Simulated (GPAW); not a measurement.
Records of electronic-structure calculations.

**Settings that the conductance of pentane-1,5-dithiol between two Cu chains needs**

The cell holds 27 atoms: 10 Cu, 2 S, 10 H and 5 C. Cell: a = 11.599 Å, b = 11.689 Å, c = 31.284 Å, α = 90.0°, β = 90.0°, γ = 90.0°. Regions: left lead, 5 atoms (5 Cu); channel, 17 atoms (2 S, 10 H and 5 C); right lead, 5 atoms (5 Cu). Vacuum lies along a and b. The structure is stacked along c, and the current runs across the ab planes.

* method: GPAW LCAO, PAW setups; Landauer transmission from Green's functions with principal layers (ASE), zero bias (and 1 further level or step)
* program: GPAW 26.7.0
* settings of one run: szp(dzp) basis, PBE, grid spacing 0.2 Å, smearing width 0.1 eV, energies (-2, 2, 0.05) eV, broadening 0.0001 eV, 1×1×3 SCF mesh, 16 k-points along the leads, period 6.9 Å, temperature 77 K, bias (0.1, 0.2, 0.5, 1, 1.5, 2) V
* cost: 19 runs, 62 min in all on 2 threads of Intel Xeon Platinum 8259CL at 2.50GHz (Skylake/Cascade Lake), shared host (the runs of this entry)
* notes: The geometry was built from estimated bond lengths and not relaxed, so the numbers describe this model structure. Semilocal functionals put molecular levels too near the Fermi level, so such conductances usually come out too high, and chain electrodes have a sharper density of states than real ones. The currents use the zero-bias T(E) throughout, which holds only while the bias is small against the distance to the nearest feature.
* conductance at the base settings: 0.0183 G₀
* range over the energy step (0.0125 to 0.2 eV): 0.0181 to 0.0189 G₀
* range over the grid spacing (0.14 to 0.3 Å): 0.0180 to 0.0184 G₀
* range over the density threshold (1.0e-6 to 0.1): 0.0183 to 0.0208 G₀
* range over the width of the vacuum box (7.6 to 15.6 Å): 0.0183 to 0.0185 G₀

At the base settings the conductance, averaged at 77 K, is 0.0183 G₀. In the energy step, 0.05 eV already gives the conductance within 3 % of the finest value tried; currents at finite bias may need more.

[Hosts, paths, dates, database ids (printed as entryN), source tags and the programs' standing remarks are cut or masked in the printed files.]
